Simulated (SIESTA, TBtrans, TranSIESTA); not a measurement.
# Transport through K chain with one bond drawn out by 0.3 Å, first of a series, part 5 of 5

How does the conductance change along a series of junctions, the first being K chain with one bond drawn out by 0.3 Å? The current runs along the third cell vector; the first and last atoms are layers of the leads.

SIESTA 5.4.2, TranSIESTA 5.4.2 and TBtrans 5.4.2; LDA, numerical atomic orbitals (DZP), PseudoDojo norm-conserving files converted to PSML; Green functions with half-infinite leads (the session's first sound run).

So far, transmission at the Fermi level: step 4 (T(E) at 0 V, case stretch 0.3 Å) 0.993; step 13 (another cell, case stretch 1.2 Å, bias 0.5 V) 0.842; step 16 (another cell, case stretch 1.8 Å, bias 0.5 V) 0.635; step 17 (another cell, case stretch 2.5 Å) 0.425; step 19 (another cell, case stretch 2.5 Å, bias 0.5 V) 0.364.

## 22. The open system under bias, box 9 × 9 × 36 Å, case stretch 3.2 Å, bias 0.5 V

This step: LDA, numerical atomic orbitals (DZP), PseudoDojo norm-conserving files converted to PSML; open system by non-equilibrium Green functions (TranSIESTA 5.4.2).

At this level the bias starts from its own zero-bias density: 0.5 V.

File DEV.fdf:

```
SystemLabel DEV
NumberOfAtoms 8
NumberOfSpecies 1
%block ChemicalSpeciesLabel
  1 19 K
%endblock ChemicalSpeciesLabel
LatticeConstant 1.0 Ang
%block LatticeVectors
  9.000000 0.000000 0.000000
  0.000000 9.000000 0.000000
  0.000000 0.000000 36.000000
%endblock LatticeVectors
AtomicCoordinatesFormat Ang
%block AtomicCoordinatesAndAtomicSpecies
  4.500000 4.500000 2.050000 1
  4.500000 4.500000 6.150000 1
  4.500000 4.500000 10.250000 1
  4.500000 4.500000 14.350000 1
  4.500000 4.500000 21.650000 1
  4.500000 4.500000 25.750000 1
  4.500000 4.500000 29.850000 1
  4.500000 4.500000 33.950000 1
%endblock AtomicCoordinatesAndAtomicSpecies
XC.Functional LDA
XC.Authors PW92
PAO.BasisSize DZP
PAO.EnergyShift 0.01 Ry
PAO.SplitNorm 0.15
Mesh.Cutoff 300 Ry
ElectronicTemperature 300 K
Spin non-polarized
MaxSCFIterations 120
SCF.MustConverge true
SCF.DM.Tolerance 0.002
SCF.H.Tolerance 0.03 eV
TS.SCF.DM.Tolerance 0.0001
TS.SCF.H.Tolerance 3.675e-04 Ry
SCF.Mixer.Method Pulay
SCF.Mixer.Weight 0.1
SCF.Mixer.History 4
WriteMullikenPop 1
%block kgrid.MonkhorstPack
  1 0 0 0.0
  0 1 0 0.0
  0 0 5 0.0
%endblock kgrid.MonkhorstPack
%block TS.Elecs
  Left
  Right
%endblock TS.Elecs
%block TS.Elec.Left
  HS ELEC.TSHS
  DM-init bulk
  chemical-potential Left
  semi-inf-direction -A3
  electrode-position 1
  bulk true
  Eta 0.0001 eV
  Out-of-core true
  tbt.Out-of-core false
%endblock TS.Elec.Left
%block TS.Elec.Right
  HS ELEC.TSHS
  DM-init bulk
  chemical-potential Right
  semi-inf-direction +A3
  electrode-position end -1
  bulk true
  Eta 0.0001 eV
  Out-of-core true
  tbt.Out-of-core false
%endblock TS.Elec.Right
%block TS.ChemPots
  Left
  Right
%endblock TS.ChemPots
%block TS.ChemPot.Left
  mu V/2
  contour.eq
    begin
      C-Left
      T-Left
    end
%endblock TS.ChemPot.Left
%block TS.Contour.C-Left
  part circle
  from -60.0 eV + V/2 to -10 kT + V/2
  points 40
  method g-legendre
%endblock TS.Contour.C-Left
%block TS.Contour.T-Left
  part tail
  from prev to inf
  points 10
  method g-fermi
%endblock TS.Contour.T-Left
%block TS.ChemPot.Right
  mu -V/2
  contour.eq
    begin
      C-Right
      T-Right
    end
%endblock TS.ChemPot.Right
%block TS.Contour.C-Right
  part circle
  from -60.0 eV - V/2 to -10 kT - V/2
  points 40
  method g-legendre
%endblock TS.Contour.C-Right
%block TS.Contour.T-Right
  part tail
  from prev to inf
  points 10
  method g-fermi
%endblock TS.Contour.T-Right
TS.Elecs.Neglect.Principal true
TS.Contours.Eq.Pole 2.5 eV
%block TS.Contours.nEq
  neq
%endblock TS.Contours.nEq
%block TS.Contour.nEq.neq
  part line
  from -|V|/2 - 5 kT to |V|/2 + 5 kT
  delta 0.02 eV
  method mid-rule
%endblock TS.Contour.nEq.neq
SaveElectrostaticPotential true
DM.UseSaveDM true
SolutionMethod transiesta
TS.Voltage 0.5 eV
TS.SCF.dQ.Converge false
TS.Contours.nEq.Eta 0.005 eV
```

Command:

```bash
> OMP_NUM_THREADS=1 mpirun -n 4 siesta DEV.fdf > s5.scf0.5.out
```

The program printed:

```text
[...]
initatomlists: Number of atoms, orbitals, and projectors:      8    72   144
siesta: k-grid: Number of k-points = 3
ts: Voltage                                         =    0.5000 Volts
Attempting to read DM, EDM from TSDE file... Succeeded...
InitMesh: MESH = 96 x 96 x 384 = 3538944
[...]
iscf     Eharris(eV)        E_KS(eV)     FreeEng(eV)     dDmax    Ef(eV) dHmax(eV)
[...]
ts-scf:   10    -8082.037356    -8082.037984    -8082.037984  0.000181 -2.411769  0.004581
ts-q:    35.779    17.735     0.245    17.735     0.236 -0.464E-02
[...]
ts-q:    35.779    17.735     0.245    17.735     0.236 -0.477E-02
ts-scf:   13    -8082.036539    -8082.036936    -8082.036936  0.000097 -2.411769  0.001481
[...]
SCF Convergence by DM+H criterion
max |DM_out - DM_in|         :     0.0000965928
max |H_out - H_in|      (eV) :     0.0014812939
     Q(TS) - Q(dev)          :    -0.0047676636
SCF cycle converged after 13 iterations
Total charge                  [Q]  :     71.99523
Excess charge                [dQ]  : -4.76766E-03
siesta:         Total =   -6502.303764
siesta:         Fermi =      -2.411769
dhscf: Vacuum level (max, mean) =    0.185231   -0.149169 eV
Job completed
```

It took 7.8 s on 4 MPI ranks of Arm Neoverse V2, shared host; peak memory 1.2 GiB.

The open region is not held to a fixed charge; it ends 0.0048 electron under neutrality, which is small.

## 23. Transmission and current under bias, box 9 × 9 × 36 Å, case stretch 3.2 Å, bias 0.5 V

This step: LDA, numerical atomic orbitals (DZP), PseudoDojo norm-conserving files converted to PSML; open system by non-equilibrium Green functions (TBtrans 5.4.2).

File TBT.fdf:

```
TS.Voltage 0.5 eV
%block TBT.k
  1 0 0 0.0
  0 1 0 0.0
  0 0 1 0.0
%endblock TBT.k
%block TBT.Contour.line
  from -2.0125 eV to 2.0125 eV
  delta 0.025 eV
  method mid-rule
%endblock TBT.Contour.line
TBT.T.Bulk true
TBT.DOS.Gf true
TBT.T.Eig 3
TBT.Elecs.Eta 0.0001 eV
TBT.DOS.A true
TBT.Current.Orb true
%include DEV.fdf
```

Command:

```bash
> OMP_NUM_THREADS=1 mpirun -n 4 tbtrans TBT.fdf > s5.tbt0.5.out
```

The program printed:

```text
[set-up: chosen lines alone; mixer, timer, moment and ruler lines and repeats of a warning are left out throughout]
                           *  WELCOME TO TBtrans  *
reinit: Reading from file TBT.fdf
reinit: System Label: DEV
tbt: Number of transport k-points = 1
tbt: Electronic temperature (reference)             =  300.0000 K
tbt: Voltage                                        =    0.5000 Volts
tbt:           >> Electrodes <<
tbt: >> Left
tbt:   Chemical shift                               =    0.250000 eV
tbt:   Electronic temperature                       =  300.000000 K
[...]
tbt:   Chemical shift                               =   -0.250000 eV
tbt:   Electronic temperature                       =  300.000000 K
tbt:   Electrode self-energy imaginary Eta          =  0.1000E-03 eV
ts:              >> TBtrans contour <<
 Left principal cell is perfect!
 Right principal cell is perfect!
Region (4): [A]-device
  [ 3 -- 6 ]
  [ 1 -- 2 ]
  [ 3 -- 4 ]
  [ 7 -- 8 ]
  [ 5 -- 6 ]
Region (4): [TRI] device region
tbt: [memory] sum of electrode and sparse: 147.523 kB
tbt: Estimated file size of DEV.TBT.nc: 934.172 kB
[...]
Currents (ensure entire Fermi function window):
Left -> Right, V [V] / I [A]: 0.500000     V / 0.281479E-05 A
Left -> Right, V [V] / P [W]: 0.500000     V / -.601182E-06 W
```

Elapsed: 0.63 s, on 4 MPI ranks; peak memory 0.22 GiB.

The current is 5.63 μA for both spins, so I/V is 0.145 G0. TBtrans prints one spin, half of that. By hand: Landauer's sum over the window from -0.25 to 0.25 eV: T at five even points is 0.0854, 0.115, 0.148, 0.177, 0.195, Simpson's rule gives a mean of 0.146, and I ≈ 77.48 µS × 0.146 × 0.5 V = 5.64 μA, with sharp Fermi edges.

## 24. Trend over the series

This step: conductance over a series of junctions (SIESTA post-processed).

The members are gathered to read the trend.

The conductance by stretch:

```
stretch (Å)  conductance (G0 = 2e²/h, a cell)
       0.30                             0.993
       0.70                             0.958
       1.20                             0.866
       1.80                             0.687
       2.50                             0.423
       3.20                             0.182
```

Table of thermopower by stretch:

```
stretch (Å)  thermopower (μV/K)
       0.30             -0.0771
       0.70              -0.413
       1.20               -1.19
       1.80               -2.48
       2.50               -3.93
       3.20               -5.13
```

## 25. Summary of results

| Quantity | Value |
| --- | --- |
| conductance, stretch 0.3 Å | 0.993 G₀ |
| conductance, stretch 3.2 Å | 0.182 G₀ |

In words: The conductance goes from 0.993 to 0.182 G0 as the stretch goes from 0.3 to 3.2 Å, falling at every step. In the case stretch 0.3 Å the junction passes 99 % of what the lead's channels allow, close to ballistic. The geometry stands as built, unrelaxed. The leads are evenly spaced chains of single atoms, an idealisation: real ones can dimerise or buckle, and some carry moments. Of the session's 31 records, 9 are not shown: repeated electrode runs and relaxations, cycles of the same form as earlier ones, some side tests of settings, or summaries that rest on unsound runs.

[Logs are printed without paths, hosts, clocks, repeated set-up lines and the standing remarks that a program may print on its own settings, such as how far it seeks lower states.]

[Hosts, paths, dates, database ids (printed as entryN), source tags and the programs' standing remarks are cut or masked in the printed files.]

[The hand estimate by Mott's formula is printed only where it lies within 25 % of the full integral.]
